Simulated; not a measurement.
# BaCS3 (built on the sites of a database entry of BaCO3): phonons and vibrational spectra

Aim: the vibrations of BaCS3 (built on the sites of a database entry of BaCO3), their spectra, and whether the structure is stable.

Calculated with an electronic-structure code; DFT PBEsol, scalar-relativistic, plane waves, PAW.

The structure was built from a prototype and need not be the compound's stable phase.

### Step 1. Set-up

Symmetry: R3m, No. 160, trigonal system. Conventional cell: a = 5.684 Å, b = 5.684 Å, c = 9.515 Å, α = 90.00°, β = 90.00°, γ = 120.00°. Nearest to Ba lie 9 S at 2.91 to 3.02 Å and 3 C at 3.43 Å. C has 3 S at 1.36 Å and 3 Ba at 3.43 Å nearest. S has 1 C at 1.36 Å and 2 S at 2.36 Å and 3 Ba at 2.91 to 3.02 Å nearest. Farther neighbours and most contacts between anions are not listed.

As a file:

```cif
data_structure
_symmetry_space_group_name_H-M 'R3m:H'
_symmetry_Int_Tables_number 160
_cell_length_a 5.6838
_cell_length_b 5.6838
_cell_length_c 9.5152
_cell_angle_alpha 90.000
_cell_angle_beta 90.000
_cell_angle_gamma 120.000
_cell_volume 266.21
loop_
_atom_site_label
_atom_site_type_symbol
_atom_site_symmetry_multiplicity
_atom_site_Wyckoff_symbol
_atom_site_fract_x
_atom_site_fract_y
_atom_site_fract_z
_atom_site_occupancy
Ba1 Ba 3 a 0.33333 0.66667 0.69404 1
C1 C 3 a 0.33333 0.66667 0.13402 1
S1 S 9 b 0.05613 0.52806 0.13109 1
```

### Step 2. Rough relaxation

The start is far from rest, so a relaxation with loose tolerances brings it close first.

Input file input.yaml:

```yaml
crystal:
  lattice:
    - [2.84188, 1.64076, 3.17174]
    - [-2.84188, 1.64076, 3.17174]
    - [0.0, -3.28152, 3.17174]
  atoms:
    - { symbol: Ba, position: [0.02737796, 0.02737796, 0.02737796] }
    - { symbol: C, position: [0.46735411, 0.46735411, 0.46735411] }
    - { symbol: S, position: [0.18721907, 0.60302492, 0.60302492] }
    - { symbol: S, position: [0.60302492, 0.18721907, 0.60302492] }
    - { symbol: S, position: [0.60302492, 0.60302492, 0.18721907] }
kpoints:
  mp_grid: { grid: [6, 6, 6] }
hamiltonian:
  xc: pbesol
scf:
  occupations: { method: gaussian, width: 0.1 }
output:
  forces: true
  stress: true
  eigenvalues: true
relax:
  adjacent_minimum: "off"
  f_tol: 0.05
  max_steps: 80
  cell: { stress_tol: 0.5 }
```

Run with:

```
> dft run input.yaml --threads 8 --pin off --max-ram 14336MiB --backend cpu --events-out ev --progress --plain --runs-dir out
```

Numbers of over 12 decimals in the logs are rounded to 6 here.

The program printed:

```text
The last accepted step is kept in <dir> (removed where the run ends without a failure and the disk answers)
Engine: dft, aarch64-unknown-linux-gnu
Pseudopotentials: kind: paw
Pseudopotential: Ba, paw, valence charge 10, recommended cutoff 420 eV (normal), Ba.paw
Pseudopotential: C, paw, valence charge 4, recommended cutoff 420 eV (normal), C.paw
[...]
cell:  # Å, volume = 110.6157 Å³
    - [3.239025, 1.870052, 3.043669]
    - [-3.239025, 1.870052, 3.043669]
    - [-5.307316579082711e-18, -3.740104, 3.043669]
  atoms:
    - { symbol: Ba, position: [0.105046, 0.105046, 0.105046] }
    - { symbol: C, position: [0.451579, 0.451579, 0.451579] }
    - { symbol: S, position: [0.138859, 0.596259, 0.596259] }
    - { symbol: S, position: [0.596259, 0.138859, 0.596259] }
    - { symbol: S, position: [0.596259, 0.596259, 0.138859] }
[key lines of the parts left out:]
SCF converged after 4 iterations
Free energy (F): -8767.744744 eV
Fermi energy:    7.101349 eV
P = ⅓ Tr σ = 0.0303 GPa (0.303 kbar)
```

It took 35 s on 8 threads of Arm Neoverse N1, shared host; peak memory 0.51 GiB; 4.1 min of CPU time.

Step by step:

```csv
step,energy less that of the first step (eV),largest force component (eV/Å),pressure (GPa),volume (Å³)
1,0.0000,26.3025,77.98,88.74
2,-7.8794,11.5364,33.33,100.01
3,-10.7277,3.9808,10.80,109.41
4,-11.2548,1.1108,3.18,112.18
5,-11.0500,2.3439,-0.58,113.09
6,-11.3187,0.2642,-0.94,114.63
7,-11.3265,0.0771,-0.25,113.56
8,-11.3283,0.0767,-0.08,113.15
9,-11.3395,0.1596,0.65,110.23
10,-11.3471,0.2669,1.52,106.11
11,-11.3629,0.1248,0.67,108.28
12,-11.3651,0.0326,0.24,109.24
13*,-11.3997,0.0387,0.58,109.24
14,-11.4006,0.1207,0.15,110.15
15,-11.3693,0.5893,-1.28,113.58
16,-11.4018,0.0080,0.03,110.62
17*,-11.4023,0.0080,0.03,110.62
```

Relaxation steps marked * repeat the geometry before them on a plane-wave basis chosen anew for their cell, so energy and pressure can jump there. Relaxation steps 5, 15 were tried and not accepted.

The run keeps the 6 symmetry operations that it works with, so distortions that break them were not tested.

| cell as run | before | after | change |
| --- | --- | --- | --- |
| a (Å) | 4.564 | 4.822 | +5.7 % |
| b (Å) | 4.564 | 4.822 | +5.7 % |
| c (Å) | 4.564 | 4.822 | +5.7 % |
| α (°) | 77.03 | 84.40 | +9.6 % |
| β (°) | 77.03 | 84.40 | +9.6 % |
| γ (°) | 77.03 | 84.40 | +9.6 % |
| volume (Å³/atom) | 17.75 | 22.12 | +24.7 % |

The atoms that moved most (Å, as changes of fractional coordinates times the final cell):

```csv
atom,dx,dy,dz,length
Ba1,0.000,0.000,0.709,0.709
S5,0.000,0.156,-0.188,0.244
S4,0.135,-0.078,-0.188,0.244
S3,-0.135,-0.078,-0.188,0.244
C2,0.000,0.000,-0.144,0.144
```

The relaxed structure:

```xyz
5
Lattice="3.2390 1.8701 3.0437 -3.2390 1.8701 3.0437 0.0000 -3.7401 3.0437" Properties=species:S:1:pos:R:3 pbc="T T T"
Ba    0.0000    0.0000    0.9592
C     0.0000    0.0000    4.1234
S    -1.4815   -0.8554    4.0523
S     1.4815   -0.8554    4.0523
S     0.0000    1.7107    4.0523
```

Numbers from this step:

| Quantity | Value |
| --- | --- |
| pressure | 0.03032 GPa |
| volume per atom | 22.12 Å³ |
| gap on the k-mesh | 0.6953 eV |
| direct gap on mesh | 0.6953 eV |

In this step the volume went from 17.75 to 22.12 Å³/atom.

### Step 3. Relaxation

Harmonic phonons are second derivatives at a point where the forces vanish, and they are wanted at zero stress, so atoms and cell are relaxed first.

Input file input.yaml:

```yaml
crystal:
  lattice:
    - [3.239024854, 1.8700518714, 3.0436693095]
    - [-3.239024854, 1.8700518714, 3.0436693095]
    - [0.0, -3.7401037428, 3.0436693095]
  atoms:
    - { symbol: Ba, position: [0.1050460309, 0.1050460309, 0.1050460309] }
    - { symbol: C, position: [0.4515785086, 0.4515785086, 0.4515785086] }
    - { symbol: S, position: [0.1388592677, 0.5962585864, 0.5962585864] }
    - { symbol: S, position: [0.5962585864, 0.1388592677, 0.5962585864] }
    - { symbol: S, position: [0.5962585864, 0.5962585864, 0.1388592677] }
kpoints:
  mp_grid: { grid: [6, 6, 6] }
hamiltonian:
  xc: pbesol
scf:
  occupations: { method: gaussian, width: 0.02 }
output:
  forces: true
  stress: true
  eigenvalues: true
  write_density: true
  write_potential: true
  elf: true
  volumetric_format: npy
relax:
  adjacent_minimum: "off"
  f_tol: 0.005
  max_steps: 80
  cell: { stress_tol: 0.05 }
```

The program printed:

```text
[...]
Crystal: 5 atoms, lattice volume = 110.616 Å³
Basis set: ecut = 420 eV, 2153 PW (Γ), exchange–correlation on 72×72×72 points (8 copies of the dense FFT grid, shifted against one another)
Bands: 21, of which v1, the nominal top of the filled ones, is band 16 counted from 1 (15 counted from 0)
Symmetry: 6 space group operations
[...]
k-points: 32 of 216 (time reversal used)
[...]
SCF iter   1: F=—  HF=-8767.755807 eV  |F-HF|=—  |Δ(HF+E_count)|=         —  Δρ=5.01e-3  dr2=3.82e-2  ethr=1.77e-3  ⟨swp⟩=8.0  Hψ=4255  notcnv=0
[...]
SCF iter   7: F=-8767.744744 eV  HF=-8767.744744 eV  |F-HF|=1.42e-10  |Δ(HF+E_count)|=   1.68e-7  Δρ=2.78e-6  dr2=1.03e-8  ethr=3.13e-10  ⟨swp⟩=14.1  Hψ=5646  notcnv=0
SCF 1 converged in 7 iterations: F = -8767.744744 eV  dr2 = 1.03e-8
[...]
relax step   1: F+E_penalty+E_count = -8767.74474377 eV  Δ(F+E_penalty+E_count) = +0.000e0 eV  max|allowed force component| = 8.030e-3 eV/Å  Δτ_max = 0.0000 Å  P = +0.030 GPa  Ω = 110.616 Å³  (7 SCF iters, dr2 threshold 1.00e-7 eV, accepted)
Crystal: 5 atoms, lattice volume = 110.683 Å³
Basis set: ecut = 420 eV, 2165 PW (Γ), exchange–correlation on 72×72×72 points (8 copies of the dense FFT grid, shifted against one another)
[...]
SCF iter   6: F=-8767.744607 eV  HF=-8767.744607 eV  |F-HF|=5.62e-10  |Δ(HF+E_count)|=   1.12e-8  Δρ=5.59e-7  dr2=4.53e-10  ethr=1.26e-11  ⟨swp⟩=8.0  Hψ=3951  notcnv=0
SCF 2 converged in 6 iterations: F = -8767.744607 eV  dr2 = 4.53e-10
relax step   2: F+E_penalty+E_count = -8767.74460700 eV  Δ(F+E_penalty+E_count) = +1.368e-4 eV  max|allowed force component| = 5.047e-2 eV/Å  Δτ_max = 0.0047 Å  P = +0.007 GPa  Ω = 110.683 Å³  energy of the carried Pulay correction = -2.139e-5 eV  (6 SCF iters, dr2 threshold 4.03e-9 eV, rejected (line search))
Crystal: 5 atoms, lattice volume = 110.642 Å³
[...]
SCF iter   7: F=-8767.744745 eV  HF=-8767.744745 eV  |F-HF|=5.46e-12  |Δ(HF+E_count)|=  4.64e-10  Δρ=9.99e-8  dr2=1.37e-11  ethr=1.00e-12  ⟨swp⟩=4.9  Hψ=3759  notcnv=0
SCF 3 converged in 7 iterations: F = -8767.744745 eV  dr2 = 1.37e-11
relax step   3: F+E_penalty+E_count = -8767.74474485 eV  Δ(F+E_penalty+E_count) = -1.080e-6 eV  max|allowed force component| = 5.440e-3 eV/Å  Δτ_max = 0.0011 Å  P = +0.022 GPa  Ω = 110.642 Å³  energy of the carried Pulay correction = -8.275e-6 eV  (7 SCF iters, accepted)
[...]
relax step   4: F+E_penalty+E_count = -8767.74473927 eV  Δ(F+E_penalty+E_count) = +5.580e-6 eV  max|allowed force component| = 6.458e-3 eV/Å  Δτ_max = 0.0027 Å  P = +0.005 GPa  Ω = 110.699 Å³  energy of the carried Pulay correction = -2.666e-5 eV  (6 SCF iters, dr2 threshold 1.85e-9 eV, accepted)
[...]
relax step   5: F+E_penalty+E_count = -8767.74473088 eV  Δ(F+E_penalty+E_count) = +8.396e-6 eV  max|allowed force component| = 2.978e-3 eV/Å  Δτ_max = 0.0023 Å  P = -0.006 GPa  Ω = 110.745 Å³  energy of the carried Pulay correction = -4.148e-5 eV  (5 SCF iters, dr2 threshold 2.61e-9 eV, accepted)
[...]
SCF iter   6: F=-8767.744772 eV  HF=-8767.744772 eV  |F-HF|=2.73e-11  |Δ(HF+E_count)|=  4.37e-11  Δρ=1.87e-7  dr2=3.86e-11  ethr=1.00e-12  ⟨swp⟩=5.0  Hψ=3318  notcnv=0
SCF 6 converged in 6 iterations: F = -8767.744772 eV  dr2 = 3.86e-11
relax step   6: F+E_penalty+E_count = -8767.74477170 eV  Δ(F+E_penalty+E_count) = -4.082e-5 eV  max|allowed force component| = 2.980e-3 eV/Å  Δτ_max = 0.0000 Å  P = -0.006 GPa  Ω = 110.745 Å³  stress off target by 1.05e-2 GPa  SCF on the basis re-selected at this cell (its energy is not comparable with the rows above)  (6 SCF iters)
[...]
SCF converged after 6 iterations
Free energy (F): -8767.744772 eV
[...]
Internal energy: -8767.744772 eV  (E = F + TS)
E sigma→0 (E₀):  -8767.744772 eV
Fermi energy:    7.083114 eV
[...]
--- Forces (eV/Å), atoms counted from 1 ---
  atom   1  Ba     0.00000000    -0.00000000     0.00043640
  atom   2  C     -0.00000000     0.00000000     0.00298019
  atom   3  S      0.00225054     0.00129935    -0.00113887
  atom   4  S     -0.00225054     0.00129935    -0.00113887
  atom   5  S     -0.00000000    -0.00259870    -0.00113887
  max |Σ_I F_I| component: 2.63e-8 eV/Å
--- Stress (GPa, compression-positive) ---
       -0.010466       0.000000       0.000000
        0.000000      -0.010466       0.000000
        0.000000       0.000000       0.003206
  P = ⅓ Tr σ = -0.0059 GPa (-0.059 kbar)
--- Band table (eV; the first three rows and the last of 32) ---
  k-point 0: bands = [... 12 lower, 4.3961, 5.7169, 5.7169, 5.9797, 8.1974, 9.1459, 9.1459, 9.2091, ... 1 higher]
  k-point 1: bands = [... 12 lower, 4.4652, 5.4591, 5.5090, 5.8009, 8.2088, 9.3045, 9.5206, 9.5865, ... 1 higher]
  k-point 2: bands = [... 12 lower, 4.3324, 5.2013, 5.2073, 5.4511, 8.3918, 9.7314, 10.3057, 10.5837, ... 1 higher]
  k-point 31: bands = [... 12 lower, 4.8291, 6.2054, 6.2054, 6.7379, 7.4283, 9.3909, 10.9079, 10.9079, ... 1 higher]
--- Relaxed structure (5 steps of the walk, 4 accepted, 1 SCFs on fresh bases) ---
[...]
cell:  # Å, volume = 110.7454 Å³
    - [3.239125, 1.870110, 3.047051]
    - [-3.239125, 1.870110, 3.047051]
    - [2.5726838436714875e-19, -3.740219, 3.047051]
  atoms:
    - { symbol: Ba, position: [0.105717, 0.105717, 0.105717] }
    - { symbol: C, position: [0.451364, 0.451364, 0.451364] }
    - { symbol: S, position: [0.138650, 0.596135, 0.596135] }
    - { symbol: S, position: [0.596135, 0.138650, 0.596135] }
    - { symbol: S, position: [0.596135, 0.596135, 0.138650] }
```

Run time: 13 s. Hardware: 8 threads; peak memory 0.51 GiB.

The steps of the relaxation:

| step | energy less that of the first step (eV) | largest force component (eV/Å) | pressure (GPa) | volume (Å³) |
| --- | --- | --- | --- | --- |
| 1 | 0.0000 | 0.0080 | 0.03 | 110.62 |
| 2 | 0.0001 | 0.0505 | 0.01 | 110.68 |
| 3 | 0.0000 | 0.0054 | 0.02 | 110.64 |
| 4 | 0.0000 | 0.0065 | 0.00 | 110.70 |
| 5 | 0.0000 | 0.0030 | -0.01 | 110.75 |
| 6* | 0.0000 | 0.0030 | -0.01 | 110.75 |

Relaxation steps marked * repeat the geometry before them on a plane-wave basis chosen anew for their cell, so energy and pressure can jump there. Relaxation step 2 was tried and not accepted.

Forces are held to the 6 operations that the run works with; a distortion that breaks them can't arise in this run.

| conventional cell, symmetrised | before | after | change |
| --- | --- | --- | --- |
| a (Å) | 6.478 | 6.478 | +0.0 % |
| b (Å) | 6.478 | 6.478 | +0.0 % |
| c (Å) | 9.131 | 9.141 | +0.1 % |
| volume (Å³/atom) | 22.12 | 22.15 | +0.1 % |

The relaxed structure:

```cif
data_structure
_symmetry_space_group_name_H-M 'P 1'
_symmetry_Int_Tables_number 1
_cell_length_a 4.8243
_cell_length_b 4.8243
_cell_length_c 4.8243
_cell_angle_alpha 84.354
_cell_angle_beta 84.354
_cell_angle_gamma 84.354
_cell_volume 110.75
loop_
_atom_site_label
_atom_site_type_symbol
_atom_site_fract_x
_atom_site_fract_y
_atom_site_fract_z
_atom_site_occupancy
Ba1 Ba 0.10572 0.10572 0.10572 1
C2 C 0.45136 0.45136 0.45136 1
S3 S 0.13865 0.59613 0.59613 1
S4 S 0.59613 0.13865 0.59613 1
S5 S 0.59613 0.59613 0.13865 1
```

Numbers from this step:

```
pressure           : -0.005908 GPa
gap on the k-mesh  : 0.6904 eV
volume per atom    : 22.15 Å³
direct gap on mesh : 0.6904 eV
```

ELF in the ac plane of the cell as run, not the conventional one, at fractional y = 0.106, with atoms of Ba and S within 0.2 Å of it. It is the smooth field of the valence electrons, not physical close to the nuclei.

Ten even steps from '_' (0.02) to '@' (0.92), each cell a mean:
```
@@@@@@@@**....::--::____--%%
**%%##++::..==##%%##==..__--
..::::....++%%@@@@@@%%==..__
________--%%@@@@@@@@@@%%==__
______..++%%@@%%==**@@@@##::
________==%%@@++..==@@@@%%--
________--##%%##++%%@@@@##::
________..++##%%@@@@@@%%==..
==++==::__..++##%%%%%%++....
@@@@@@##--__..--==++--..::**
%%##%%@@##::______..__..++@@
==..::%%@@==__________::##@@
==__..##@@++__________::%%@@
##====%%@@==__________..**@@
```
Columns run along a (4.8 Å), rows up along c (4.8 Å). Atoms in or near the plane, at fractional coordinates: Ba at (0.11, 0.11), S at (0.60, 0.60).

Valence density in the ac plane of the cell as run, not the conventional one, at fractional y = 0.106, with atoms of Ba and S within 0.2 Å of it. It is the smooth field of the valence electrons, not physical close to the nuclei.

Values in e/Å³, 14 rows by 14 columns, each cell a mean:
```
0.9 1.2 1.2 0.9 0.4 0.2 0.1 0.1 0.1 0.1 0.0 0.1 0.1 0.4
0.3 0.5 0.5 0.4 0.2 0.1 0.2 0.2 0.2 0.2 0.1 0.1 0.1 0.1
0.1 0.1 0.1 0.1 0.1 0.2 0.4 0.5 0.6 0.4 0.2 0.1 0.1 0.1
0.0 0.0 0.0 0.1 0.1 0.3 0.7 1.0 1.1 0.9 0.5 0.2 0.1 0.0
0.0 0.0 0.0 0.1 0.1 0.4 0.9 1.1 0.9 1.0 0.9 0.4 0.2 0.1
0.0 0.0 0.0 0.1 0.1 0.4 0.9 1.0 0.5 0.9 1.1 0.6 0.2 0.1
0.0 0.0 0.0 0.0 0.1 0.3 0.7 1.0 1.0 1.1 1.0 0.5 0.2 0.1
0.1 0.1 0.1 0.1 0.1 0.2 0.4 0.7 0.9 0.9 0.7 0.4 0.2 0.1
0.2 0.3 0.2 0.1 0.1 0.1 0.2 0.3 0.4 0.4 0.3 0.2 0.1 0.2
0.8 0.9 0.8 0.4 0.2 0.1 0.1 0.1 0.1 0.1 0.1 0.1 0.2 0.4
1.3 1.3 1.3 1.0 0.4 0.1 0.1 0.0 0.1 0.1 0.1 0.1 0.4 0.9
1.2 0.7 0.9 1.3 0.8 0.2 0.1 0.0 0.0 0.0 0.0 0.1 0.5 1.2
1.1 0.4 0.7 1.3 0.9 0.3 0.1 0.0 0.0 0.0 0.0 0.1 0.5 1.2
1.3 1.1 1.2 1.3 0.8 0.2 0.1 0.0 0.0 0.0 0.0 0.1 0.3 0.9
```
Columns run along a (4.8 Å), rows up along c (4.8 Å). Atoms in or near the plane, at fractional coordinates: Ba at (0.11, 0.11), S at (0.60, 0.60).

Electrostatic potential energy in the ac plane of the cell as run, not the conventional one, at fractional y = 0.106, with atoms of Ba and S within 0.2 Å of it. With pseudopotentials it is smooth inside the atoms' cores, unlike the true potential.

Ten even steps from '_' (-35 eV) to '@' (10 eV), each cell a mean:
```
--::::==**%%@@@@@@@@@@@@%%**
##****##%%@@@@@@@@@@@@@@@@%%
@@%%%%@@@@@@@@%%%%%%@@@@@@@@
@@@@@@@@@@@@##==::==##@@@@@@
@@@@@@@@@@%%++....__==%%@@@@
@@@@@@@@@@%%==..::..::%%@@@@
@@@@@@@@@@@@**::....==%%@@@@
@@@@@@@@@@@@%%**==++##@@@@@@
%%##%%%%@@@@@@@@%%%%@@@@@@%%
======**%%@@@@@@@@@@@@@@%%**
..__..--**%%@@@@@@@@@@@@##==
______..==%%@@@@@@@@@@%%**::
________==##@@@@@@@@@@%%**::
______..==%%@@@@@@@@@@@@##--
```
Columns run along a (4.8 Å; values clipped at the 3rd and 97th percentile), rows up along c (4.8 Å). Atoms in or near the plane, at fractional coordinates: Ba at (0.11, 0.11), S at (0.60, 0.60).

In this step the volume went from 22.12 to 22.15 Å³/atom.

### Step 4. Tight relaxation

Phonons need a cell at rest on their own settings, so the relaxation is repeated with tight tolerances on forces and stress, using the mesh and the filling of the phonon run that follows.

Input file input.yaml:

```yaml
crystal:
  lattice:
    - [3.2391249243, 1.870109647, 3.0470511762]
    - [-3.2391249243, 1.870109647, 3.0470511762]
    - [0.0, -3.740219294, 3.0470511762]
  atoms:
    - { symbol: Ba, position: [0.1057172755, 0.1057172755, 0.1057172755] }
    - { symbol: C, position: [0.4513643092, 0.4513643092, 0.4513643092] }
    - { symbol: S, position: [0.1386503153, 0.5961345399, 0.5961345399] }
    - { symbol: S, position: [0.5961345399, 0.1386503153, 0.5961345399] }
    - { symbol: S, position: [0.5961345399, 0.5961345399, 0.1386503153] }
kpoints:
  mp_grid: { grid: [6, 6, 6] }
hamiltonian:
  xc: pbesol
scf:
  occupations: { method: fixed }
output:
  forces: true
  stress: true
  eigenvalues: true
relax:
  adjacent_minimum: "off"
  f_tol: 0.001
  max_steps: 60
  cell: { stress_tol: 0.01 }
```

The program printed:

```text
[...]
Crystal: 5 atoms, lattice volume = 110.745 Å³
Basis set: ecut = 420 eV, 2165 PW (Γ), exchange–correlation on 72×72×72 points (8 copies of the dense FFT grid, shifted against one another)
Bands: 21, of which v1, the nominal top of the filled ones, is band 16 counted from 1 (15 counted from 0)
Symmetry: 6 space group operations
[...]
k-points: 32 of 216 (time reversal used)
[...]
cell:  # Å, volume = 110.7451 Å³
    - [3.239100, 1.870095, 3.047088]
    - [-3.239100, 1.870095, 3.047088]
    - [0, -3.740191, 3.047088]
  atoms:
    - { symbol: Ba, position: [0.105715, 0.105715, 0.105715] }
    - { symbol: C, position: [0.451393, 0.451393, 0.451393] }
    - { symbol: S, position: [0.138654, 0.596120, 0.596120] }
    - { symbol: S, position: [0.596120, 0.138654, 0.596120] }
    - { symbol: S, position: [0.596120, 0.596120, 0.138654] }
[key lines of the parts left out:]
SCF converged after 10 iterations
Free energy (F): -8767.744773 eV
Fermi energy:    6.738064 eV
P = ⅓ Tr σ = -0.0006 GPa (-0.006 kbar)
```

It took 11 s on 8 threads; peak memory 0.51 GiB; 76 s of CPU time.

Little changed from the start: no atom moved by 0.005 Å and no cell edge by 0.1 %.

This step gave:

| Quantity | Value |
| --- | --- |
| pressure | -5.97e-4 GPa |
| gap on the k-mesh | 0.6910 eV |
| direct gap on mesh | 0.6910 eV |

The largest force component left is 0.69 meV/Å and the pressure is -0.001 GPa, within the tolerances set. The cell now holds 22.15 Å³/atom.

[end of part 1 of 3]

[Logs are printed without paths, hosts, clocks, repeated set-up lines and the standing remarks that a program may print on its own settings, such as how far it seeks lower states.]

[Hosts, paths, dates, database ids (printed as entryN), source tags and the programs' standing remarks are cut or masked in the printed files.]
